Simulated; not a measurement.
**Cu(111) / 1 × (1 Rh(111), 1 Cu(111)) / Cu(111): do interface resistances add?**

Wanted: transmission through repeats of Cu(111) / 1 × (1 Rh(111), 1 Cu(111)) / Cu(111).

Method: plane-wave DFT, PBE, PAW files; ballistic transport by layer matching (Landauer), zero bias.

**1. The starting structure**

The cell holds 9 atoms: 8 Cu and 1 Rh. Cell: a = 2.556 Å, b = 2.556 Å, c = 19.127 Å, α = 90.0°, β = 90.0°, γ = 120.0°. It derives from Cu and Rh. Regions: lead, 8 atoms (8 Cu); films, 1 atom (1 Rh). The structure is stacked along c, and the current runs across the ab planes.

**2. With 1 film**

The film is laid into the lead at the lead's in-plane lattice, and the cell closes on the lead's own image. The mesh across the current, 32×32, is finer than the density's, because channels open and close sharply across the zone. Energies from -1 to 1 eV in steps of 0.036 eV cover the slope of the Fermi function at 300 K, so the program can form a conductance.

input.yaml

```yaml
crystal:
  lattice:
    - [2.5561627297, 0.0, 0.0]
    - [-1.2780813649, 2.2137018601, 0.0]
    - [0.0, 0.0, 19.127005172]
  atoms:
    - { symbol: Cu, position: [0.0, 0.0, 0.0545589367] }
    - { symbol: Cu, position: [0.3333333333, 0.6666666667, 0.1636768101] }
    - { symbol: Cu, position: [0.6666666667, 0.3333333333, 0.2727946835] }
    - { symbol: Cu, position: [0.0, 0.0, 0.3819125569] }
    - { symbol: Rh, position: [0.3333333333, 0.6666666667, 0.5] }
    - { symbol: Cu, position: [0.6666666667, 0.3333333333, 0.6180874431] }
    - { symbol: Cu, position: [0.0, 0.0, 0.7272053165] }
    - { symbol: Cu, position: [0.3333333333, 0.6666666667, 0.8363231899] }
    - { symbol: Cu, position: [0.6666666667, 0.3333333333, 0.9454410633] }
kpoints:
  mp_grid: { grid: [17, 17, 2] }
hamiltonian:
  xc: pbe
scf:
  occupations: { method: fermi_dirac, width: 0.1 }
output:
  transmission: { leads: [[0, 1]], kmesh: [32, 32], e_range: [-1.0, 1.0], de: 0.036 }
  write_potential: true
  write_density: true
  volumetric_format: npy
  elf: true
```

On the command line:

```console
dft run input.yaml --threads 4 --pin off --max-ram 8192MiB --backend cpu --events-out ev --progress --plain --runs-dir out
```

Numbers of over 12 decimals in the logs are rounded to 6 here.

The log of the run:

```text
Engine: dft, aarch64-unknown-linux-gnu
Pseudopotentials: kind: paw
Pseudopotential: Cu, paw, valence charge 19, recommended cutoff 420 eV (normal), Cu.paw
Pseudopotential: Rh, paw, valence charge 17, recommended cutoff 420 eV (normal), Rh.paw
Functional definition: PBE
  parameter kappa = 0.804
  parameter beta = 0.066725
  exchange = pbe_x(kappa = kappa, mu = beta*pi^2/3)
  correlation = pbe_c(beta = beta)
Crystal: 9 atoms, lattice volume = 108.232 Å³
Basis set: ecut = 420 eV, 2169 PW (Γ)
Bands: 102, of which v1, the nominal top of the filled ones, is band 85 counted from 1 (84 counted from 0)
Symmetry: 12 space group operations
Space group: P-3m1 (ITA 164), of the structure as read, at distance tolerance 4.8e-5 Å
k-points: 66 of 578
Non-local potential: Cu, projectors of the file, l = 0: 3, l = 1: 2, l = 2: 3, l = 3: 1
Non-local potential: Rh, projectors of the file, l = 0: 3, l = 1: 2, l = 2: 2, l = 3: 1
PAW form: soft (Blöchl's): semilocal exchange-correlation on the pseudo side does not see the compensation charge
PAW one-centre angular grid: Cu, 590 points (default); XC on 64 Gauss nodes
PAW one-centre angular grid: Rh, 590 points (default); XC on 64 Gauss nodes
Initial density: superposition of atomic densities (neutral atoms: chi_scale 0, normalization atom), corrected by the library's trained network
Initial wavefunctions: pseudopotential atomic-orbital guess
Functional: x = pbe(κ = 0.804, μ = 0.219515), c = pbe(β = 0.066725)
SCF iter   1: F=—  HF=-59404.131202 eV  |F-HF|=—  |Δ(HF+E_count)|=         —  Δρ=7.66e-3  dr2=7.46e-1  ethr=1.77e-3  ⟨swp⟩=5.1  Hψ=21432  notcnv=0  defer=265
preconditioner: auto → Kerker (q_TF=auto, 2.939 Å⁻¹)  [metal: Δε(μ)=0.008 eV  Ē_g=10.276 eV  σ=0.100 eV  W_gap=0.02  n_scr=46 (ndim 8)  ℏωp=35.2 eV  f_vac=0.000  D(μ)=4.29/eV (n_scr^D=16)]
SCF iter   2: F=—  HF=-59404.126217 eV  |F-HF|=—  |Δ(HF+E_count)|=   4.99e-3  Δρ=2.83e-3  dr2=2.82e-1  ethr=4.42e-4  ⟨swp⟩=1.1  Hψ=7799  notcnv=0  defer=280
SCF iter   3: F=—  HF=-59404.122901 eV  |F-HF|=—  |Δ(HF+E_count)|=   3.32e-3  Δρ=2.01e-3  dr2=7.60e-2  ethr=1.67e-4  ⟨swp⟩=1.0  Hψ=6199  notcnv=0  defer=280
SCF iter   4: F=—  HF=-59404.121630 eV  |F-HF|=—  |Δ(HF+E_count)|=   1.27e-3  Δρ=7.67e-4  dr2=7.80e-3  ethr=4.50e-5  ⟨swp⟩=1.0  Hψ=6199  notcnv=0  defer=280
SCF iter   5: F=—  HF=-59404.121368 eV  |F-HF|=—  |Δ(HF+E_count)|=   2.62e-4  Δρ=2.49e-4  dr2=5.89e-4  ethr=4.62e-6  ⟨swp⟩=1.1  Hψ=6205  notcnv=0  defer=280
SCF iter   6: F=—  HF=-59404.121344 eV  |F-HF|=—  |Δ(HF+E_count)|=   2.39e-5  Δρ=1.52e-4  dr2=3.59e-5  ethr=3.48e-7  ⟨swp⟩=1.7  Hψ=6397  notcnv=0  defer=280
SCF iter   7: F=—  HF=-59404.121354 eV  |F-HF|=—  |Δ(HF+E_count)|=   1.02e-5  Δρ=8.36e-5  dr2=2.06e-5  ethr=2.13e-8  ⟨swp⟩=2.1  Hψ=9731  notcnv=0  defer=280
SCF iter   8: F=—  HF=-59404.121352 eV  |F-HF|=—  |Δ(HF+E_count)|=   2.00e-6  Δρ=2.97e-5  dr2=2.01e-6  ethr=1.22e-8  ⟨swp⟩=2.6  Hψ=9252  notcnv=0  defer=280
SCF iter   9: F=—  HF=-59404.121352 eV  |F-HF|=—  |Δ(HF+E_count)|=   1.46e-7  Δρ=7.47e-6  dr2=3.37e-7  ethr=1.19e-9  ⟨swp⟩=2.2  Hψ=9626  notcnv=0  defer=280
SCF iter  10: F=-59404.121352 eV  HF=-59404.121352 eV  |F-HF|=5.04e-8  |Δ(HF+E_count)|=   3.03e-8  Δρ=4.16e-6  dr2=5.35e-8  ethr=5.92e-11  ⟨swp⟩=7.3  Hψ=21504  notcnv=0
SCF 1 converged in 10 iterations: F = -59404.121352 eV  dr2 = 5.35e-8
  greatest PAW one-centre occupation: 1.000 electrons in one spin orbital (limit 2), on the Cu atom at site 5 (counted from 0), in its partial waves of l = 0
transmission: 287 of 2856 steps passed
transmission: 575 of 2856 steps passed
[...]
transmission: 2856 of 2856 steps passed
SCF converged after 10 iterations
Free energy (F): -59404.121352 eV
Harris-Foulkes:  -59404.121352 eV  (|F-HF|=5.04e-8)
Internal energy: -59403.988248 eV  (E = F + TS)
E sigma→0 (E₀):  -59404.054800 eV
Entropy (-TS):   -0.133105 eV (-14.789 meV/atom)
Fermi energy:    17.433595 eV
--- Per-component energies (eV) ---
  E_band       = -2934.481276
  E_kinetic    = 2974.642558
  E_local      = -35018.585709  (includes V_loc(G=0)·N_el)
  E_nonlocal   = 3473.955822
  E_hartree    = 15362.585708
  E_xc         = -939.005460
  E_vxc        = -1204.033730  (∫ρ·V_xc dr)
  E_paw        = -16889.971724  (= ΣΔE_a)
  E_vpaw       = -3885.636331  (= ΣTr[D̂ρ^β])
  E_aug_tail   = 0.003204  (compensation charges beyond the density's cutoff)
  E_ewald      = -28367.612647
  E_smearing   = -0.133105  (= −TS)
  E_closure    = -0.000000  (closes the sum)
  Σ components = -59404.121352   (vs F -59404.121352, Δ=0.00e0)
--- Band table (eV; the first three rows and the last of 66) ---
  k-point 0: bands = [... 81 lower, 15.6129, 15.7590, 15.7590, 15.7928, 15.7928, 15.9293, 16.0711, 17.6628, ... 13 higher]
  k-point 1: bands = [... 81 lower, 15.6465, 15.6465, 15.7418, 15.7418, 15.7990, 15.7990, 16.4955, 17.6628, ... 13 higher]
  k-point 2: bands = [... 81 lower, 15.5887, 15.6282, 15.7637, 15.7661, 15.7964, 16.3187, 16.5595, 17.6387, ... 13 higher]
  k-point 65: bands = [... 81 lower, 20.1568, 20.1637, 20.2909, 20.5679, 20.7723, 21.2969, 21.4621, 21.9261, ... 13 higher]
--- Transmission ---
  basis      : 55 plane waves across, 28 finite elements along
  points     : 102, standing for a mesh of 32 x 32
  filling    : by the input's occupations and mesh, since the crystals that have channels conduct as metals do. If one of these is a semiconductor, that mesh has misplaced its level
  energies   : 56 from -1.000000 to 0.980000 eV about the Fermi level, 0.036000 eV apart; the leads are filled to 0.000000 eV, and channels, transmission and decay are at 0.008000 eV
  crystal 0  : Cu1, at the sites [0, 1], period 2.0871 Å, over 16.70 Å; its Hamiltonian steps by up to 7.5 meV
    offset         : up to 0.0000 Å between an atom of the period and one for which it stands
    filled         : 19.0 meV over the level at which it is neutral
    channels       : 7.880859e-1 a spin
    conductance    : 1.0811e15 S/m² at 300 K; may be off by some 0.0 % by where its bands' edges are placed, 2.9 % from the k-mesh, 0.1 % from the distance to neutral
    slowest decay  : 0.0488 /Å at (0.0938, 0.0000)
  junction   : crystal 0 to crystal 0, 0.70 to 17.74 Å
    transmission   : 6.062586e-1 a spin
    conductance    : 8.3224e14 S/m² at 300 K (7.8127e14 on every other point, 8.3347e14 on every other energy)
    error estimate : 0.1 % from the energy spacing and 0.0 % from band edges of the leads and from resonances (wavevectors taken as independent; lower de), 4.3 % from the k-mesh, 2.0 % from the steps of its leads' Hamiltonians or their offsets (lay more layers), 1.0 % from the distance to neutral
    resistance     : 2.7664e-4 Ω µm² beyond half of each lead's own
```

The job ended after 69 s (4 threads of Arm Neoverse V2, shared host; peak memory 0.87 GiB; 4.3 min of CPU time).

The column dr2 measures how far the density is from self-consistency, as an energy; F and HF (Harris–Foulkes) agree once it is small.

Numbers from this step:

| Quantity | Value |
| --- | --- |
| free energy | -59404.1214 eV |
| energy at zero smearing | -59404.0548 eV |
| Fermi energy | 17.43 eV |
| cell area | 5.659 Å² |
| step of the lead's potential | 7.5 meV |
| ballistic conductance of the lead | 1.08e15 S/m² |
| estimated errors of the lead's conductance | 0, 2.9, 0.1 % (band edges, k-mesh, distance from neutral) |
| lead conductance per cell | 0.7895 G₀ |
| conductance of the junction | 8.32e14 S/m² |
| junction conductance per cell | 0.6078 G₀ |
| estimated errors of the junction's conductance | 0.1, 0, 4.3, 2, 1 % (energy step, band edges, k-mesh, leads' steps, distance from neutral) |
| area resistance that the stack adds (contact term taken off, spin by spin) | 0.2766 fΩ m² |

Per spin. Transmission, zone mean against energy, zero at the Fermi level:

energy (eV), transmission, zone mean and a bar from the least value:
```
   -1.000      0.451 
   -0.928      0.464 ##
   -0.856      0.474 ####
   -0.784      0.488 ######
   -0.712      0.499 #######
   -0.676      0.489 ######
   -0.604      0.504 ########
   -0.532      0.491 ######
   -0.460      0.500 #######
   -0.388      0.547 ##############
   -0.316      0.558 ################
   -0.244      0.574 ##################
   -0.172      0.589 #####################
   -0.100      0.596 ######################
   -0.064      0.602 #######################
   -0.028      0.580 ###################
    0.008      0.606 #######################
    0.080      0.644 #############################
    0.116      0.653 ##############################
    0.152      0.650 ##############################
    0.224      0.644 #############################
    0.296      0.633 ###########################
    0.368      0.610 ########################
    0.440      0.588 ####################
    0.512      0.600 ######################
    0.584      0.608 #######################
    0.620      0.609 ########################
    0.656      0.609 #######################
    0.692      0.606 #######################
    0.764      0.592 #####################
    0.836      0.566 #################
    0.908      0.562 #################
    0.980      0.561 ################
```

Per spin. Open channels, zone mean, lead against energy, zero at the Fermi level:

```csv
energy (eV),"open channels, zone mean, lead"
-1.000,0.647
-0.964,0.671
-0.892,0.671
-0.856,0.677
-0.784,0.688
-0.748,0.712
-0.676,0.724
-0.640,0.724
-0.568,0.735
-0.532,0.735
-0.460,0.741
-0.424,0.741
-0.352,0.765
-0.316,0.782
-0.244,0.794
-0.208,0.782
-0.136,0.782
-0.100,0.782
-0.028,0.788
0.008,0.788
0.080,0.800
0.116,0.812
0.188,0.835
0.224,0.835
0.296,0.823
0.332,0.823
0.404,0.823
0.440,0.817
0.512,0.817
0.548,0.829
0.620,0.829
0.656,0.817
0.728,0.858
0.764,0.847
0.836,0.847
0.872,0.847
0.944,0.847
0.980,0.841
```

Transmission over k1 and k2. At 0.0080 eV from the Fermi level.

Ten even steps from '0' (0.00) to '9' (1.00), each cell a mean:
```
99994888888884999989000000000068
99999999999999999999000000000003
24999999999999999994200000000000
48999997854445879999862000000000
48999969988889989699997400000000
48999959989999988986999862000000
48999909986532356898389997300000
28999909993421123369945999850000
74999929991210000123997599992766
99999969992200000001279988999998
99999989986410000000247898999999
99999996898621000000023999599999
99995999859971100000021999499995
20000799993799432101232999099997
40000168999549965321245999099998
40000003789985998888898899399998
40000000268999879999999999699998
40000000004799999675333576999998
20000000000256999999999999999995
70000000000008999999999999999998
99300000000009999996888888896999
99960222222209999997355555551999
```
Columns: k1 (b1) from -0.5 to 0.469; rows upwards: k2 (b2) from -0.5 to 0.469.

Open channels over k1 and k2. At 0.0080 eV from the Fermi level.

Ten even steps from '_' (0.00) to '@' (1.00), each cell a mean:
```
@@@@@@@@@@@@@@@@@@@@@@@@@@@@@@@@@@@@@@@@**________________****@@
@@@@@@@@@@@@@@@@@@@@@@@@@@@@@@@@@@@@@@@@**____________________@@
@@@@@@@@@@@@@@@@@@@@@@@@@@@@@@@@@@@@@@@@@@::____________________
@@@@@@@@@@@@@@@@@@@@@@@@@@@@@@@@@@@@@@@@@@@@++__________________
@@@@@@@@@@@@@@@@@@@@@@@@@@@@@@@@@@@@@@@@@@@@@@%%..______________
@@@@@@@@@@@@@@@@@@@@@@@@@@@@@@@@@@@@@@@@@@@@@@@@@@==____________
@@@@@@@@@@@@@@@@@@@@@@@@@@@@@@@@@@@@@@@@@@@@@@@@@@@@%%..________
@@@@@@@@@@@@@@@@@@@@@@@@@@@@@@@@@@@@@@@@@@@@@@@@@@@@@@@@====__==
@@@@@@@@@@@@@@@@@@@@@@@@@@::::::::@@@@@@@@@@@@@@@@@@@@@@@@@@##@@
@@@@@@@@@@@@@@@@@@@@@@@@@@__________**@@@@@@@@@@@@@@@@@@@@@@@@@@
@@@@@@@@@@@@@@@@@@@@@@@@@@____________--@@@@@@@@@@@@@@@@@@@@@@@@
@@@@@@@@@@@@@@@@@@@@@@@@@@@@--__________@@@@@@@@@@@@@@@@@@@@@@@@
@@@@@@@@@@@@@@@@@@@@@@@@@@@@@@**________@@@@@@@@@@@@@@@@@@@@@@@@
@@##__####@@@@@@@@@@@@@@@@@@@@@@@@@@@@@@@@@@@@@@@@@@@@@@@@@@@@@@
@@________==@@@@@@@@@@@@@@@@@@@@@@@@@@@@@@@@@@@@@@@@@@@@@@@@@@@@
@@__________..%%@@@@@@@@@@@@@@@@@@@@@@@@@@@@@@@@@@@@@@@@@@@@@@@@
@@______________==@@@@@@@@@@@@@@@@@@@@@@@@@@@@@@@@@@@@@@@@@@@@@@
@@________________..%%@@@@@@@@@@@@@@@@@@@@@@@@@@@@@@@@@@@@@@@@@@
@@____________________++@@@@@@@@@@@@@@@@@@@@@@@@@@@@@@@@@@@@@@@@
@@##____________________@@@@@@@@@@@@@@@@@@@@@@@@@@@@@@@@@@@@@@@@
@@@@----________________--@@@@@@@@@@@@@@@@@@@@@@@@@@@@@@@@@@@@@@
@@@@@@@@****************@@@@@@@@@@@@@@@@@@@@@@@@@@@@@@@@@@@@@@@@
```
Columns: k1 (b1) from -0.5 to 0.469; rows upwards: k2 (b2) from -0.5 to 0.469.

ELF in the ca plane at fractional y = 0.667, with atoms of Cu and Rh within 0.2 Å of it. It is the smooth field of the valence electrons, not physical close to the nuclei.

Ten even steps from '0' (0.16) to '9' (0.80), each cell a mean:
```
00000100011000000000001111111000000000000100
00000100011000000000001111111000000000000100
00000000000000001000001124311000000000000000
00001013200100001000011378731100001000010023
11111038710111111111111589951111111111110169
11111039710111111111111589951111111111110169
00001013200100001000011378731100001000010023
00000000000000001000001134311000001000000000
```
Columns run along c (16.0 Å, from fractional 0.02 to 0.86 of the cell), rows up along a (2.6 Å). Atoms in or near the plane, at fractional coordinates: Cu at (0.16, 0.33), Rh at (0.50, 0.33), Cu at (0.84, 0.33).

Valence density in the ca plane at fractional y = 0.667, with atoms of Cu and Rh within 0.2 Å of it. It is the smooth field of the valence electrons, not physical close to the nuclei.

Values in e/Å³, 5 rows by 16 columns, each cell a mean:
```
 1  0  0  0  1  1  1  1  0  0  0  1  0  1  0  0
 1  0  1  1  1  0  0  0  1  2  0  1  0  1  0  1
 0  0 13  5  0  0  0  0  2  8  1  0  0  0  0 15
 0  0 19  7  0  0  0  0  3  9  1  0  0  0  0 22
 0  0  2  1  0  0  0  0  1  3  0  0  0  0  0  2
```
Columns run along c (16.0 Å, from fractional 0.02 to 0.86 of the cell), rows up along a (2.6 Å). Atoms in or near the plane, at fractional coordinates: Cu at (0.16, 0.33), Rh at (0.50, 0.33), Cu at (0.84, 0.33).

Electrostatic potential energy in the ca plane at fractional y = 0.667, with atoms of Cu and Rh within 0.2 Å of it. With pseudopotentials it is smooth inside the atoms' cores, unlike the true potential.

Ten even steps from '0' (-40 eV) to '9' (20 eV), each cell a mean:
```
86689999999975689865799998899976689975689999
86689999999975689865799998899976689975699999
97789986789987899987899864589987799987899876
99999842259999999999999610059999999999999621
99999720038999999999998300028999999999998400
99999710038999999999998300028999999999998400
99999841259999999999999610059999999999999621
97789976689987899987899853589988899987899866
```
Columns run along c (16.0 Å, from fractional 0.02 to 0.86 of the cell; values clipped at the 3rd and 97th percentile), rows up along a (2.6 Å). Atoms in or near the plane, at fractional coordinates: Cu at (0.16, 0.33), Rh at (0.50, 0.33), Cu at (0.84, 0.33).

The lead's potential steps by 7.5 meV from period to period, small in itself. The program estimates the junction's conductance to 4.3 % from the k-mesh, 1 % from the leads' distance from neutral and 2 % from their steps.

By hand: 1/G − 1/G_lead = 1/0.8322 − 1/1.081 = 0.277 fΩ m² with G in 10¹⁵ S/m².

**3. With 2 films, bilayers 2**

The stack now holds 2 films; the k-mesh follows the cell, and the energies span -0.27 to 0.27 eV.

System of this step: Cu(111) / 2 × (1 Rh(111), 1 Cu(111)) / Cu(111). The cell holds 11 atoms: 9 Cu and 2 Rh. Its edges and angles: a = 2.556 Å, b = 2.556 Å, c = 23.690 Å, α = 86.9°, β = 93.1°, γ = 120.0°. It derives from Cu and Rh. Regions: lead, 8 atoms (8 Cu); films, 3 atoms (2 Rh and 1 Cu). The structure is stacked along c, and the current runs across the ab planes.

input.yaml

```yaml
crystal:
  lattice:
    - [2.5561627297, 0.0, 0.0]
    - [-1.2780813649, 2.2137018601, 0.0]
    - [-1.2780813649, 0.73790062, 23.6443234402]
  atoms:
    - { symbol: Cu, position: [0.0147117632, 0.9852882368, 0.0441352897] }
    - { symbol: Cu, position: [0.377468623, 0.622531377, 0.1324058691] }
    - { symbol: Cu, position: [0.7402254828, 0.2597745172, 0.2206764484] }
    - { symbol: Cu, position: [0.1029823426, 0.8970176574, 0.3089470278] }
    - { symbol: Rh, position: [0.468157838, 0.531842162, 0.4044735139] }
    - { symbol: Cu, position: [0.8333333333, 0.1666666667, 0.5] }
    - { symbol: Rh, position: [0.1985088287, 0.8014911713, 0.5955264861] }
    - { symbol: Cu, position: [0.5636843241, 0.4363156759, 0.6910529722] }
    - { symbol: Cu, position: [0.9264411839, 0.0735588161, 0.7793235516] }
    - { symbol: Cu, position: [0.2891980436, 0.7108019564, 0.8675941309] }
    - { symbol: Cu, position: [0.6519549034, 0.3480450966, 0.9558647103] }
kpoints:
  mp_grid: { grid: [17, 17, 2] }
hamiltonian:
  xc: pbe
scf:
  occupations: { method: fermi_dirac, width: 0.1 }
output:
  transmission:
    leads: [[0, 1]]
    kmesh: [32, 32]
    e_range: [-0.27, 0.27]
    de: 0.036
  write_potential: true
  write_density: true
  volumetric_format: npy
```

The log of the run:

```text
[...]
--- Transmission ---
  basis      : 55 plane waves across, 33 finite elements along
  points     : 273, standing for a mesh of 32 x 32
[...]
filled         : 18.3 meV over the level at which it is neutral
    channels       : 7.880859e-1 a spin
[...]
slowest decay  : 0.0528 /Å at (-0.0938, 0.0938)
  junction   : crystal 0 to crystal 0, 0.70 to 22.26 Å
    transmission   : 5.543429e-1 a spin
[...]
resistance     : 4.2961e-4 Ω µm² beyond half of each lead's own
[key lines of the parts left out:]
SCF converged after 11 iterations
Free energy (F): -72431.951739 eV
Fermi energy:    17.831107 eV
```

Wall time 1.9 min (4 threads); peak memory 1.9 GiB; 7.3 min of CPU time.

This step gave:

```yaml
free_energy: -72431.9517 eV
energy_at_zero_smearing: -72431.8482 eV
fermi_energy: 17.83 eV
step_of_the_lead_s_potential: 9.8 meV
conductance_of_the_junction: 7.38e14 S/m²
junction_conductance_per_cell: 0.5391 G₀
estimated_errors_of_the_junction_s_conductance: 0.3, 0, 4, 4.6, 1.3 % (energy step, band edges, k-mesh, leads' steps, distance from neutral)
area_resistance_that_the_stack_adds_contact_term_taken_off_spin_by_spin: 0.4296 fΩ m²
```

Per spin. Table of transmission, zone mean by energy, zero at the Fermi level:

```
energy (eV)  transmission, zone mean
     -0.270                    0.470
     -0.234                    0.492
     -0.198                    0.495
     -0.162                    0.514
     -0.126                    0.521
     -0.090                    0.507
     -0.054                    0.514
     -0.018                    0.533
      0.018                    0.554
      0.054                    0.547
      0.090                    0.562
      0.126                    0.537
      0.162                    0.529
      0.198                    0.520
      0.234                    0.513
      0.270                    0.506
```

The conductance of the junction is 7.4e14 S/m², 11 % under the 8.3e14 S/m² of the last finished run.

[end of part 1 of 2]

[Logs are printed without paths, hosts, clocks, repeated set-up lines and the standing remarks that a program may print on its own settings, such as how far it seeks lower states.]

[Hosts, paths, dates, database ids (printed as entryN), source tags and the programs' standing remarks are cut or masked in the printed files.]
